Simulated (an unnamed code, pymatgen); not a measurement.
# What cell gives these lines?

Radiation: neutrons of λ = 1 Å. One phase. It contains Mo and Sc. Its calculated density is 6.48 g/cm³.

Simulated with pymatgen: kinematic powder neutron diffraction, constant wavelength, bound coherent scattering lengths of natural elements, Lorentz factor 1/(sin² θ cos θ), nuclear scattering alone; isotropic B of 1.36 Å² (Mo) and 1.54 Å² (Sc). Listed are lines of intensity 0.1 or more between 2° and 45°.

| 2θ (°) | I |
| --- | --- |
| 10.147 | 4.0 |
| 16.235 | 19.1 |
| 20.375 | 2.8 |
| 20.478 | 6.1 |
| 22.903 | 44.8 |
| 24.048 | 94.1 |
| 25.436 | 45.0 |
| 26.242 | 100.0 |
| 27.449 | 0.9 |
| 29.045 | 3.8 |
| 30.770 | 4.5 |
| 31.788 | 6.8 |
| 32.807 | 2.0 |
| 32.874 | 4.2 |
| 33.385 | 0.5 |
| 34.490 | 35.8 |
| 37.247 | 27.1 |
| 38.985 | 3.8 |
| 39.484 | 12.9 |
| 39.981 | 2.5 |
| 40.333 | 4.7 |
| 41.432 | 10.5 |
| 41.649 | 14.3 |
| 42.981 | 0.3 |
| 43.489 | 3.5 |
| 44.001 | 23.1 |
| 44.980 | 3.6 |

Q: What are the crystal system, the lattice parameters and the possible space groups?

A cell with orthorhombic axes accounts for every line: 1/d² = h²/a² + k²/b² + l²/c². Least squares over the listed lines gives 1/a² = 0.048468, 1/b² = 0.126387 and 1/c² = 0.031283 Å⁻².

```
2θ (°)  1/d² obs  hkl  1/d² calc
10.147   0.03128  001    0.03128
16.235   0.07975  101    0.07975
20.375   0.12513  002    0.12513
20.478   0.12639  010    0.12639
22.903   0.15767  011    0.15767
24.048   0.17359  102    0.17360
25.436   0.19387  200    0.19387
26.242   0.20613  111    0.20614
27.449   0.22516  201    0.22515
29.045   0.25152  012    0.25152
30.770   0.28154  003    0.28154
31.788   0.29999  112    0.29999
32.807   0.31900  202    0.31900
32.874   0.32027  210    0.32026
33.385   0.33002  103    0.33001
34.490   0.35155  211    0.35154
37.247   0.40793  013    0.40793
38.985   0.44538  212    0.44539
```

(The table shows the first 18 lines; the rest index alike.) Cell: a = 4.5423 Å, b = 2.8129 Å, c = 5.6539 Å; volume 72.2 Å³. The axes may be named in another order, which changes the symbols below.

In the true structure no condition holds for general hkl: the lattice is primitive. Further conditions: hk0: h=2n (conditions on zones mark glide planes, those on rows screw axes). Absences alone leave P2_1ma, Pm2a and Pmma; intensities must choose among them.

The cell's mass is ρV/1.6605 = 282 u, which 2 × ScMo (140.90 u each) matches.

Structure used (ScMo, Pmma (no. 51)):

```csv
site,atom,x,y,z
2e,Mo,1/4,0,0.8797
2f,Sc,1/4,1/2,0.3475
```

A made-up structure: cell and coordinates come from a PBEsol relaxation of a made-up starting structure.

Wall times of the underlying runs (ScMo), all on 4 threads of Arm Neoverse V2, shared host:

| program | run | level | atoms | k-mesh | cutoff | wall time |
| --- | --- | --- | --- | --- | --- | --- |
| pymatgen | neutron powder pattern | – | – | – | – | 1 s |
| unnamed code | cell relaxation | PBEsol | 4 | 6×9×5 | 420 eV | 16 s |

[Logs are printed without paths, hosts, clocks, repeated set-up lines and the standing remarks that a program may print on its own settings, such as how far it seeks lower states.]

[A formula made up here can match a known compound.]
